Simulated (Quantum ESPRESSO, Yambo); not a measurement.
# GeH (chair-type functionalised monolayer): G0W0 with Yambo, start to end, part 2 of 3

How does a plane-wave GW calculation on GeH (chair-type functionalised monolayer) run from the first input to the gap?

Quantum ESPRESSO 7.5 and Yambo 5.3.0; PBE and many-body steps on it, plane waves. Known limits of the many-body steps: not at the basis limit; no spin-orbit coupling.

So far. Step 2 (Ground state): The gap is direct, at Γ. Step 3 (Bands along the symmetry lines): The gap is 1.009 eV, as in the run before at this level.

### 4. Empty states on the mesh, 6×6×1 mesh, 92 bands

Level of this step: DFT, PBE, plane waves, norm-conserving pseudopotentials (Quantum ESPRESSO).

The sums over transitions need many empty states on a uniform mesh; this step solves for them.

Input file pw.in:

```
&control
  calculation = 'nscf'
  prefix = 'x'
  outdir = 'o'
  pseudo_dir = 'pseudo'
/
&system
  ibrav = 0
  nat = 4
  ntyp = 2
  ecutwfc = 116.0
  nbnd = 92
  force_symmorphic = .true.
/
&electrons
  conv_thr = 1e-9
  electron_maxstep = 80
  diago_full_acc = .true.
  diago_thr_init = 5e-6
/
ATOMIC_SPECIES
  Ge 72.63 Ge.upf
  H 1.008 H.upf
CELL_PARAMETERS angstrom
  4.0708848731 0.0000000002 0.0000000000
  -2.0354424367 3.5254897158 0.0000000000
  0.0000000000 0.0000000000 17.0000000000
ATOMIC_POSITIONS crystal
  Ge 0.3333333333 0.6666666667 0.5216105832
  Ge 0.6666666667 0.3333333333 0.4783894168
  H 0.3333333333 0.6666666667 0.6128565577
  H 0.6666666667 0.3333333333 0.3871434423
K_POINTS automatic
  6 6 1 0 0 0
```

Launch:

```console
$ OMP_NUM_THREADS=1 mpirun -n 4 pw.x -nk 4 -in pw.in > pw.out
```

The log of the run:

```text
[banner, memory and clock lines left out]
Program PWSCF v.7.5 starts

     Atomic positions and unit cell read from directory:
     o/x.save/

     Message from routine setup:
     using ibrav=0 with symmetry is DISCOURAGED, use correct ibrav instead

     G-vector sticks info

     bravais-lattice index     =            0
     lattice parameter (alat)  =       7.6929  a.u.
     unit-cell volume          =    1646.4699 (a.u.)^3
     number of atoms/cell      =            4
     number of atomic types    =            2
     number of electrons       =        46.00
     number of Kohn-Sham states=           92
     kinetic-energy cutoff     =     116.0000  Ry
     charge density cutoff     =     464.0000  Ry
     Exchange-correlation= PBE
                           (   1   4   3   4   0   0   0)

     celldm(1)=   7.692857  celldm(2)=   0.000000  celldm(3)=   0.000000
     celldm(4)=   0.000000  celldm(5)=   0.000000  celldm(6)=   0.000000

     crystal axes: (cart. coord. in units of alat)
               a(1) = (   1.000000   0.000000   0.000000 )
               a(2) = (  -0.500000   0.866025   0.000000 )
               a(3) = (   0.000000   0.000000   4.175996 )

     reciprocal axes: (cart. coord. in units 2 pi/alat)
               b(1) = (  1.000000  0.577350 -0.000000 )
               b(2) = ( -0.000000  1.154701  0.000000 )
               b(3) = (  0.000000 -0.000000  0.239464 )
     Pseudo is Norm-conserving + core correction, Zval = 22.0
     Generated using ONCVPSP code by D. R. Hamann
     Using radial grid of 1560 points,  6 beta functions with:
     Pseudo is Norm-conserving, Zval =  1.0
     Generated using ONCVPSP code by D. R. Hamann
     Using radial grid of 1166 points,  3 beta functions with:
     Ge               22.00    72.63000     Ge( 1.00)
     H                 1.00     1.00800     H ( 1.00)

     12 Sym. Ops., with inversion, found

   Cartesian axes

     site n.     atom                  positions (alat units)
         1        Ge     tau(   1) = (  -0.0000000   0.5773503   2.1782438  )
         2        Ge     tau(   2) = (   0.5000000   0.2886751   1.9977524  )
         3        H      tau(   3) = (  -0.0000000   0.5773503   2.5592867  )
         4        H      tau(   4) = (   0.5000000   0.2886751   1.6167096  )

     number of k points=     7
                       cart. coord. in units 2pi/alat
        k(    1) = (   0.0000000   0.0000000   0.0000000), wk =   0.0555556
        k(    2) = (  -0.0000000   0.1924501   0.0000000), wk =   0.3333333
        k(    3) = (  -0.0000000   0.3849002   0.0000000), wk =   0.3333333
        k(    4) = (   0.0000000  -0.5773503   0.0000000), wk =   0.1666667
        k(    5) = (   0.1666667   0.2886751   0.0000000), wk =   0.3333333
        k(    6) = (   0.1666667   0.4811252   0.0000000), wk =   0.6666667
        k(    7) = (   0.3333333   0.5773503   0.0000000), wk =   0.1111111

     Dense  grid:   277967 G-vectors     FFT dimensions: (  54,  54, 225)

     The potential is recalculated from file :
     o/x.save/charge-density

     Starting wfcs are   28 randomized atomic wfcs +   64 random wfcs

     Band Structure Calculation

     End of band structure calculation

          k = 0.0000 0.0000 0.0000 ( 34725 PWs)   bands (ev):

  -165.0924-165.0908-112.2398-112.2398-112.2310-112.2310-112.1932-112.1927
   -26.0877 -26.0877 -26.0219 -26.0219 -25.9950 -25.9469 -25.8568 -25.8568
   -25.8402 -25.8402 -13.1278  -8.2700  -4.5254  -2.0911  -2.0911  -1.0819
     1.7735   2.0456   2.0456   2.2589   3.2625   3.5817   5.2223   5.3784
[...]
23.8086  24.0396  24.0565  24.0609

          k =-0.0000 0.1925 0.0000 ( 34733 PWs)   bands (ev):

  -165.0923-165.0909-112.2399-112.2393-112.2315-112.2309-112.1931-112.1927
[...]
22.6392  23.0465  23.0983  23.8705

          k =-0.0000 0.3849 0.0000 ( 34745 PWs)   bands (ev):

  -165.0921-165.0911-112.2402-112.2383-112.2327-112.2306-112.1930-112.1927
[...]
20.2642  20.3884  20.7876  21.0256  21.2860  21.4056  21.4343  21.9127
    22.0525  22.2533  22.3111  22.4107  22.6276  22.6701  23.5140  23.7287
    23.8135  24.2506  24.5446  24.9983

          k = 0.0000-0.5774 0.0000 ( 34740 PWs)   bands (ev):

     [... further k-points ...]

     highest occupied, lowest unoccupied level (ev):    -2.0911   -1.0819

     XML data file, pseudopotentials, collected wavefunctions
```

Run time: 44 s. Hardware: 4 MPI ranks of Arm Neoverse V2, shared host; peak memory 1.6 GiB; 3 min of CPU time.

This step gave:

- gap: 1.009 eV
- k of the valence top: 0, 0, 0
- k of the conduction bottom: 0, 0, 0
- least direct gap: 1.009 eV
- k points computed: 7
- lowest point of the top converged band, above the valence top: 25.96 eV

On this mesh the gap is 1.009 eV.

### 5. Conversion and set-up

This step: Yambo 5.3.0; conversion and set-up on PBE, plane waves, norm-conserving pseudopotentials.

The states are converted to the many-body program's format and the q mesh is built.

Launch:

```console
$ (cd o/x.save; p2y > p2y.log; mv SAVE ../..); yambo > setup.log
```

The log of the run:

```text
 Yambo, version 5.3.0

 [02] CORE Variables Setup
 =========================

  [02.01] Unit cells
  ==================

  Cell kind             :  HCP
  Atoms in the cell     :  Ge  H
  number of Ge atoms    :  2
  number of H  atoms    :  2

  List of atomic masses
  Mass of Ge    :  72.63000
  Mass of H     :  1.008000

  List of atomic coordinates    : [cc]
  Ge1       : -0.57362E-09   4.4415       16.757      order 1
  Ge2       :   3.84643   2.22074  15.36842  order 2
  H1       : -0.57362E-09   4.4415       19.688      order 3
  H2       :   3.84643   2.22074  12.43712  order 4

  Alat factors          :   7.69286   6.66221  32.12534 [a.u.]
  Direct lattice volume :   1646.47    [a.u.]
  Direct lattice vectors:  A[ 1 ]  A[ 2 ]  A[ 3 ]
   A[ 1 ]:   1.0000      0.56730E-10   0.0000      [iru]
    7.6929      0.37795E-09   0.0000      [cc]
   A[ 2 ]: -0.500000  1.000000  0.000000  [iru]
  -3.846429  6.662210  0.000000  [cc]
   A[ 3 ]:  0.000000  0.000000  1.000000  [iru]
    0.00000   0.00000  32.12534  [cc]

  Recip. lattice volume :  0.150656 [a.u.]
  Recip. lattice vectors:  B[ 1 ]  B[ 2 ]  B[ 3 ]
   B[ 1 ]:  1.000000  0.500000  0.000000  [iku]
   0.816756  0.471554 -0.000000  [cc]
   B[ 2 ]: -0.56730E-10   1.0000       0.0000      [iku]
  -0.46334E-10  0.94311       0.0000      [cc]
   B[ 3 ]:  0.000000  0.000000  1.000000  [iku]
   0.000000 -0.000000  0.195583  [cc]

  [02.02] Symmetries
  ==================

  Inversion symmetry    : yes
  Spatial inversion     : yes
  Inversion index       :   7
  K-space Time-reversal : no
  Magnetic symmetries   : no
  Group table correct   : yes
  Symmetries units      :  [cc]

   [S  1]:   1.0000     -0.34021E-26   0.0000      0.10500E-15   1.0000       0.0000       0.0000       0.0000       1.0000
   [S  2]:   1.0000      0.98259E-10   0.0000      0.85095E-10  -1.0000       0.0000       0.0000       0.0000      -1.0000
   [S  3]: -0.500000  0.866025  0.000000 -0.866025 -0.500000  0.000000  0.000000  0.000000  1.000000
[...]
[S 11]:  0.500000  0.866025  0.000000  0.866025 -0.500000  0.000000  0.000000  0.000000  1.000000
   [S 12]:  0.500000 -0.866025  0.000000 -0.866025 -0.500000  0.000000  0.000000  0.000000  1.000000

  [02.03] Reciprocal space
  ========================

  nG shells         :  11768
  nG charge         :  277967
  nG WFs            :   39839
  nC WFs            :   34773
  G-vecs. in first 80 shells:  [ Number ]
     1    3    5    7    9   15   27   29   41
    53   55   67   79   81   93   95  101  113
   125  137  149  151  163  175  181  193  205
[...]
787   811   823   835   837   849   861   885
  ...
  Shell energy in first 80 shells:  [ mHa ]
[...]
3648.48      3677.10      3691.55      3748.78      3801.64      4002.54      4021.67      4050.28      4079.05
[...]
K/Q-points units:
  rlu = crystal or reduced units; cc = cartesian coordinates; iku = interal k-units

  K [1]          [rlu]:  0.000000  0.000000  0.000000
         WF components:   34725
  K [2]          [rlu]:  0.38321E-26  0.16667       0.0000
         WF components:   34733
  K [3]          [rlu]:  0.98605E-27  0.33333       0.0000
         WF components:   34745
  K [4]          [rlu]: -0.16410E-26 -0.50000       0.0000
         WF components:   34740
  K [5]          [rlu]:  0.166667  0.166667  0.000000
         WF components:   34759
  K [6]          [rlu]:  0.166667  0.333333  0.000000
         WF components:   34750
  K [7]          [rlu]:  0.333333  0.333333  0.000000
         WF components:   34773

  [02.05] Energies & Occupations
  ==============================

  [X] === General ===
  [X] Electronic Temperature                        :  0.000000  0.000000 [eV K]
  [X] Bosonic    Temperature                        :  0.000000  0.000000 [eV K]
  [X] Finite Temperature mode                       : no
  [X] El. density                                   :  0.18854E+24 [cm-3]
  [X] Fermi Level                                   : -2.091056 [eV]

  [X] === Gaps and Widths ===
  [X] Conduction Band Min                           :  1.009180 [eV]
  [X] Valence Band Max                              :  0.000000 [eV]
  [X] Filled Bands                                  :  23
  [X] Empty Bands                                   :   24   92
  [X] Direct Gap                                    :  1.009180 [eV]
  [X] Direct Gap localized at k                     :  1
  [X] Indirect Gap                                  :  1.009180 [eV]
  [X] Indirect Gap between kpts                     :  1  1
  [X] Last valence band width                       :  3.002854 [eV]
  [X] 1st conduction band width                     :  3.376297 [eV]

  E @ K [1]:  [eV]
  -163.0013 -162.9997 -110.1487 -110.1487 -110.1399 -110.1399 -110.1021 -110.1016
[...]
occ @ K [1]
[...]
E @ K [2]:  [eV]
[...]
occ @ K [2]
[...]
E @ K [3]:  [eV]
[...]
occ @ K [3]
[...]
E @ K [4]:  [eV]
[...]
occ @ K [4]
[...]
E @ K [5]:  [eV]
[...]
occ @ K [5]
[...]
E @ K [6]:  [eV]
[...]
occ @ K [6]
[...]
E @ K [7]:  [eV]
[...]
occ @ K [7]
[...]
0.000000  0.000000  0.000000  0.000000  0.000000  0.000000  0.000000  0.000000
   0.000000  0.000000  0.000000  0.000000  0.000000  0.000000  0.000000  0.000000

 [03] Transferred momenta grid and indexing
 ==========================================

 IBZ Q-points                                      :   7
 BZ  Q-points                                      :   36

 K/Q-points units:
 rlu = crystal or reduced units; cc = cartesian coordinates; iku = interal k-units

 Q [1]          [rlu]:  0.000000  0.000000  0.000000
 Q [2]          [rlu]:  0.20208E-16  0.16667       0.0000
 Q [3]          [rlu]:  0.40416E-16  0.33333       0.0000
 Q [4]          [rlu]: -0.60624E-16 -0.50000       0.0000
 Q [5]          [rlu]:  0.166667  0.166667  0.000000
 Q [6]          [rlu]:  0.166667  0.333333  0.000000
 Q [7]          [rlu]:  0.333333  0.333333  0.000000

  [03.01] X indexes
  =================

   [03.01.01] Sigma indexes
   ========================

 [06] Game Over & Game summary
```

[end of part 2 of 3]

[Paths, hosts, dates, memory and timing lines, banners, echoed tables and standing remarks are left out of the program output.]

[Logs are printed without paths, hosts, clocks, repeated set-up lines and the standing remarks that a program may print on its own settings, such as how far it seeks lower states.]

[Runs of the session that timed out or met a known fault of the program may be left out.]

[Hosts, paths, dates, database ids (printed as entryN), source tags and the programs' standing remarks are cut or masked in the printed files.]
